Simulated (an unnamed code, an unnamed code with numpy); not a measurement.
# GeF2 (invented, CdI2 type): band edges, effective masses and transport, part 2 of 2

How do electrons and holes move in GeF2 (invented, CdI2 type)? Find the band edges, their curvature and the transport coefficients against doping.

unnamed code; DFT LDA, scalar-relativistic, plane waves, PAW.

So far, gap on the ground-state mesh (eV): step 2 (a first look on a coarse mesh) 1.73; step 3 (rough relaxation) 1.75; step 4 (relaxing the structure) 1.70; step 5 (tighter thresholds) 1.70; step 7 (effective masses) 1.70.

## (8) Boltzmann transport at constant relaxation time

The bands are interpolated by star functions and summed on a fine mesh. With rigid bands and one relaxation time τ, the Seebeck coefficient is free of τ and the conductivities scale with it.

This step: DFT LDA, scalar-relativistic, plane waves, PAW (unnamed code with numpy post-processing).

Numbers from this step:

```
hole density-of-states mass at 300 K     : 3.01 m_e, all valleys
electron density-of-states mass at 300 K : 0.859 m_e, all valleys; rough where light
gap used                                 : 1.695 eV
```

Rigid bands, constant relaxation time; rows that the mesh does not resolve are left out; y agrees with x. Transport, by row, the first 40 of 48 rows:

| T (K) | doping (cm^-3, + holes) | mu - E_VBM (eV) | S x (uV/K) | S z (uV/K) | sigma/tau x (1/(Ω m s)) | sigma/tau z (1/(Ω m s)) | kappa_e/tau x (W/(m K s)) | kappa_e/tau z (W/(m K s)) | S² sigma/tau x (W/(m K² s)) | S² sigma/tau z (W/(m K² s)) | R_H, B along z (cm³/C) | Lorenz number (1e-8 V²/K²) | conductivity mass (m_e) | minority/majority carriers | mean S with tau ~ 1/DOS (uV/K) |
| --- | --- | --- | --- | --- | --- | --- | --- | --- | --- | --- | --- | --- | --- | --- | --- |
| 300 | -1.00e21 | 2.086 | -26.7 | -28.1 | 2.14e19 | 4.65e19 | 1.55e14 | 3.37e14 | 1.53e10 | 3.67e10 | -0.00617 | 2.41 | 0.946 | 1.20e-36 | -13.7 |
| 300 | -3.00e20 | 1.876 | -57.3 | -58.1 | 7.12e18 | 1.50e19 | 4.91e13 | 1.04e14 | 2.34e10 | 5.06e10 | -0.0208 | 2.3 | 0.867 | 1.30e-32 | -35.2 |
| 300 | -1.00e20 | 1.778 | -109.1 | -109.5 | 2.47e18 | 5.16e18 | 1.57e13 | 3.29e13 | 2.94e10 | 6.19e10 | -0.0624 | 2.12 | 0.837 | 1.70e-30 | -76.7 |
| 300 | -3.00e19 | 1.719 | -190.8 | -191.6 | 7.54e17 | 1.57e18 | 4.41e12 | 9.21e12 | 2.75e10 | 5.77e10 | -0.208 | 1.95 | 0.823 | 5.80e-29 | -151.1 |
| 300 | -1.00e19 | 1.682 | -278.1 | -279 | 2.53e17 | 5.26e17 | 1.43e12 | 2.98e12 | 1.96e10 | 4.10e10 | -0.622 | 1.88 | 0.819 | 7.30e-28 | -234.7 |
| 300 | -3.00e18 | 1.647 | -379.2 | -380.1 | 7.61e16 | 1.58e17 | 4.23e11 | 8.81e11 | 1.09e10 | 2.28e10 | -2.07 | 1.85 | 0.817 | 9.20e-27 | -334.2 |
| 300 | -1.00e18 | 1.618 | -473.1 | -474 | 2.54e16 | 5.27e16 | 1.40e11 | 2.93e11 | 5.68e9 | 1.18e10 | -6.22 | 1.85 | 0.817 | 8.60e-26 | -427.5 |
| 300 | -1.00e17 | 1.558 | -671.1 | -672.1 | 2.54e15 | 5.27e15 | 1.40e10 | 2.92e10 | 1.14e9 | 2.38e9 | -62.1 | 1.84 | 0.817 | 8.70e-24 | -625.4 |
| 300 | 1.00e17 | 0.1855 | 836.1 | 819.1 | 2.34e15 | 4.74e14 | 1.35e10 | 2.18e9 | 1.64e9 | 3.18e8 | 61.5 | 1.88 | 1.64 | 8.70e-24 | 774.4 |
| 300 | 1.00e18 | 0.1259 | 637.8 | 620.8 | 2.34e16 | 4.74e15 | 1.35e11 | 2.18e10 | 9.52e9 | 1.83e9 | 6.15 | 1.88 | 1.64 | 8.70e-26 | 576 |
| 300 | 3.00e18 | 0.0974 | 543.3 | 526.2 | 7.02e16 | 1.42e16 | 4.05e11 | 6.53e10 | 2.07e10 | 3.93e9 | 2.05 | 1.89 | 1.64 | 9.60e-27 | 481.6 |
| 300 | 1.00e19 | 0.0658 | 440 | 422.9 | 2.34e17 | 4.72e16 | 1.35e12 | 2.18e11 | 4.52e10 | 8.45e9 | 0.615 | 1.89 | 1.64 | 8.50e-28 | 378.5 |
| 300 | 3.00e19 | 0.0361 | 346.9 | 329.4 | 6.99e17 | 1.41e17 | 4.07e12 | 6.52e11 | 8.41e10 | 1.53e10 | 0.205 | 1.9 | 1.65 | 9.00e-29 | 285.9 |
| 300 | 1.00e20 | 6.00e-4 | 248.2 | 229.7 | 2.31e18 | 4.56e17 | 1.37e13 | 2.16e12 | 1.42e11 | 2.41e10 | 0.0613 | 1.94 | 1.67 | 6.80e-30 | 188.6 |
| 300 | 3.00e20 | -0.0395 | 166.7 | 145.4 | 6.73e18 | 1.27e18 | 4.19e13 | 6.26e12 | 1.87e11 | 2.69e10 | 0.0203 | 2.04 | 1.72 | 4.80e-31 | 109.4 |
| 300 | 1.00e21 | -0.1038 | 98.5 | 66.7 | 2.06e19 | 3.31e18 | 1.40e14 | 1.71e13 | 2.00e11 | 1.47e10 | 0.00591 | 2.22 | 1.89 | 1.20e-32 | 41.9 |
| 600 | -1.00e21 | 2.08 | -52.9 | -55.8 | 2.12e19 | 4.62e19 | 2.93e14 | 6.47e14 | 5.94e10 | 1.44e11 | -0.00616 | 2.32 | 0.954 | 1.50e-18 | -28.4 |
| 600 | -3.00e20 | 1.864 | -107 | -108.7 | 6.99e18 | 1.48e19 | 8.83e13 | 1.90e14 | 8.01e10 | 1.75e11 | -0.0208 | 2.12 | 0.881 | 3.30e-16 | -72.1 |
| 600 | -1.00e20 | 1.753 | -179.9 | -181.2 | 2.41e18 | 5.06e18 | 2.82e13 | 6.01e13 | 7.80e10 | 1.66e11 | -0.0624 | 1.96 | 0.856 | 8.30e-15 | -137.7 |
| 600 | -3.00e19 | 1.67 | -274.6 | -275.8 | 7.32e17 | 1.54e18 | 8.21e12 | 1.74e13 | 5.52e10 | 1.17e11 | -0.208 | 1.88 | 0.846 | 1.40e-13 | -228.7 |
| 600 | -1.00e19 | 1.607 | -366.5 | -367.7 | 2.45e17 | 5.13e17 | 2.71e12 | 5.75e12 | 3.29e10 | 6.94e10 | -0.624 | 1.85 | 0.843 | 1.40e-12 | -319.3 |
| 600 | -3.00e18 | 1.543 | -469.2 | -470.5 | 7.36e16 | 1.54e17 | 8.09e11 | 1.72e12 | 1.62e10 | 3.41e10 | -2.08 | 1.84 | 0.842 | 1.60e-11 | -421.5 |
| 600 | -1.00e18 | 1.486 | -563.6 | -564.9 | 2.45e16 | 5.14e16 | 2.69e11 | 5.71e11 | 7.80e9 | 1.64e10 | -6.23 | 1.84 | 0.841 | 1.50e-10 | -515.8 |
| 600 | -1.00e17 | 1.366 | -761.9 | -763.2 | 2.46e15 | 5.14e15 | 2.69e10 | 5.71e10 | 1.43e9 | 2.99e9 | -62.3 | 1.84 | 0.841 | 1.50e-8 | -714 |
| 600 | 1.00e17 | 0.4342 | 946.9 | 897.9 | 2.03e15 | 3.19e14 | 2.41e10 | 2.10e9 | 1.82e9 | 2.57e8 | 59.3 | 1.92 | 1.93 | 1.50e-8 | 866.8 |
| 600 | 1.00e18 | 0.3152 | 748.5 | 699.5 | 2.03e16 | 3.19e15 | 2.41e11 | 2.10e10 | 1.14e10 | 1.56e9 | 5.93 | 1.92 | 1.93 | 1.50e-10 | 668.5 |
| 600 | 3.00e18 | 0.2583 | 653.9 | 604.8 | 6.08e16 | 9.57e15 | 7.22e11 | 6.30e10 | 2.60e10 | 3.50e9 | 1.98 | 1.92 | 1.93 | 1.60e-11 | 573.8 |
| 600 | 1.00e19 | 0.1958 | 550.4 | 501.2 | 2.02e17 | 3.18e16 | 2.41e12 | 2.10e11 | 6.13e10 | 7.99e9 | 0.593 | 1.92 | 1.94 | 1.50e-12 | 470.3 |
| 600 | 3.00e19 | 0.1383 | 456.3 | 406.8 | 6.06e17 | 9.49e16 | 7.22e12 | 6.27e11 | 1.26e11 | 1.57e10 | 0.197 | 1.92 | 1.94 | 1.60e-13 | 376.2 |
| 600 | 1.00e20 | 0.0737 | 354.6 | 304.1 | 2.01e18 | 3.09e17 | 2.40e13 | 2.06e12 | 2.52e11 | 2.86e10 | 0.059 | 1.93 | 1.96 | 1.40e-14 | 274.6 |
| 600 | 3.00e20 | 0.0105 | 265.6 | 212.3 | 5.90e18 | 8.71e17 | 7.15e13 | 5.99e12 | 4.16e11 | 3.93e10 | 0.0195 | 1.96 | 2 | 1.40e-15 | 185.5 |
| 600 | 1.00e21 | -0.0714 | 178.8 | 116.9 | 1.85e19 | 2.35e18 | 2.30e14 | 1.80e13 | 5.92e11 | 3.21e10 | 0.00562 | 2.02 | 2.15 | 8.40e-17 | 99 |
| 900 | -1.00e21 | 2.068 | -77.7 | -82.2 | 2.08e19 | 4.58e19 | 4.10e14 | 9.27e14 | 1.26e11 | 3.09e11 | -0.00615 | 2.22 | 0.966 | 2.50e-12 | -44.3 |
| 900 | -3.00e20 | 1.842 | -146.4 | -149.4 | 6.82e18 | 1.46e19 | 1.22e14 | 2.68e14 | 1.46e11 | 3.25e11 | -0.0207 | 2.02 | 0.9 | 1.60e-10 | -104.4 |
| 900 | -1.00e20 | 1.712 | -227.7 | -230.2 | 2.34e18 | 4.95e18 | 3.96e13 | 8.63e13 | 1.21e11 | 2.63e11 | -0.0624 | 1.91 | 0.878 | 2.50e-9 | -181 |
| 900 | -3.00e19 | 1.603 | -326.3 | -328.6 | 7.09e17 | 1.50e18 | 1.17e13 | 2.55e13 | 7.55e10 | 1.62e11 | -0.208 | 1.86 | 0.87 | 3.50e-8 | -277.4 |
| 900 | -1.00e19 | 1.512 | -419.4 | -421.7 | 2.37e17 | 5.01e17 | 3.88e12 | 8.43e12 | 4.17e10 | 8.90e10 | -0.624 | 1.85 | 0.867 | 3.30e-7 | -369.9 |
| 900 | -3.00e18 | 1.417 | -522.6 | -524.9 | 7.12e16 | 1.50e17 | 1.16e12 | 2.53e12 | 1.95e10 | 4.14e10 | -2.08 | 1.84 | 0.866 | 3.80e-6 | -472.8 |
| 900 | -1.00e18 | 1.332 | -617.1 | -619.4 | 2.38e16 | 5.01e16 | 3.90e11 | 8.42e11 | 9.04e9 | 1.92e10 | -6.24 | 1.85 | 0.866 | 3.40e-5 | -567.3 |
| 900 | -1.00e17 | 1.153 | -809.4 | -817.2 | 2.39e15 | 5.03e15 | 6.79e10 | 8.77e10 | 1.57e9 | 3.36e9 | -61.8 | 2.53 | 0.865 | 0.0034 | -765 |

Mean of the diagonal. Seebeck coefficient against p-type doping:

```csv
p-type doping (cm^-3),300 K (μV/K),600 K (μV/K),900 K (μV/K)
1.0e17,830,931,929
1.0e18,632,732,794
3.0e18,538,638,700
1.0e19,434,534,596
3.0e19,341,440,502
1.0e20,242,338,399
3.0e20,160,248,306
1.0e21,87.9,158,210
```

The density of states has structure finer than the step of the table below, so its rows give means over 0.2 eV, whole bins alone (the curve runs from -1.5 to 3.18 eV). Peaks (eV: height): -0.38: 3.48.

The density of states by energy, zero at the valence-band maximum; means over each step:

```
energy (eV)  density of states (states/eV/cell)
       -1.4                               0.669
       -1.2                               0.745
       -1.0                               0.845
       -0.8                                1.03
       -0.6                                1.42
       -0.4                                2.58
       -0.2                                1.41
        0.0                               0.166
        0.2                                   0
        0.4                                   0
        0.6                                   0
        0.8                                   0
        1.0                                   0
        1.2                                   0
        1.4                                   0
        1.6                              6.0e-4
        1.8                              0.0720
        2.0                               0.145
        2.2                               0.210
        2.4                               0.288
        2.6                               0.386
        2.8                               0.536
        3.0                               0.816
```

Settings: bands on 18×18×12 points, 2244 star functions (5 a point), sums on 90×90×72; no shift of the gap.

The thermal density-of-states mass of electrons, 0.86 mₑ, agrees with 0.87 mₑ from the curvature and the valley count.

## (9) What came out

```json
{
  "gap": "1.695 eV, indirect",
  "valence-band maximum": "k = (0.33, 0.33, -0.5)",
  "conduction-band minimum": "k = (0, 0, -0.5)",
  "electron masses (mₑ)": "0.528, 1.11, 1.11",
  "hole masses (mₑ)": "1.08, 1.08, 4.55",
  "hole valleys": "2",
  "Seebeck coefficient at 300 K, n-type 1e19 cm⁻³ (x, y, z)": "-278, -278, -279 µV/K",
  "Seebeck coefficient at 300 K, p-type 1e19 cm⁻³ (x, y, z)": "440, 440, 423 µV/K"
}
```

GeF2 (invented, CdI2 type) has an indirect gap of 1.70 eV at this level, from k = (0.33, 0.33, -0.5) to k = (0, 0, -0.5), with conductivity masses of 0.81 mₑ (from the curvature) for electrons and 1.4 mₑ for holes. The conduction valley is anisotropic: its heaviest mass is 2.1 times its lightest. At 1e20 cm⁻³ and 300 K the power factor over τ is larger for holes, by a factor of 2.6; equal relaxation times are assumed, which favours heavy bands. Between 1e17 and 1e18 cm⁻³ the Seebeck coefficient of holes falls by 198 µV/K, the (k/e) ln 10 = 198 µV/K a decade of a non-degenerate gas. Semilocal functionals usually give gaps that are too small, and light masses that are too light along with them. Spin–orbit coupling is left out, which can shift and split bands of the heavier elements. The structure was built on a prototype and is not known to exist; its stability against other structures was not tested. A zone-centre mode is imaginary: this structure is unstable and would distort. Heavy hole masses rest on level differences of a few meV, which the changing plane-wave count disturbs at this cutoff; they can be off by a quarter.

Wall times in the study that this comes from, which may hold more runs than are used here (unnamed code, LDA, GeF2, 3 atoms, cutoff 420 eV), all on 1 × NVIDIA GB200 (shared by up to 2 runs) with 16 threads of Arm Neoverse V2, shared host:

| run | k-mesh | dense mesh | runs | wall time |
| --- | --- | --- | --- | --- |
| SCF | 9×9×4 | – | 1 | 1.3 s |
| cell relaxation | 9×9×4 | – | 1 | 7 s |
| cell relaxation | 9×9×8 | – | 2 | 3.9 to 4.9 s each |
| SCF, dense-mesh levels and bands, from a saved state | 9×9×8 | 18×18×12 | 1 | 2.1 s |
| SCF and states at listed k-points, from a saved state | 9×9×8 | – | 1 | 1.7 s |

Each time is that of one step. Some steps read the files of earlier runs, which need not all be listed here.

[Launcher and loader lines and one remark on files are left out of these logs.]

[Logs are printed without paths, hosts, clocks, repeated set-up lines and the standing remarks that a program may print on its own settings, such as how far it seeks lower states.]

[Hosts, paths, dates, database ids (printed as entryN), source tags and the programs' standing remarks are cut or masked in the printed files.]
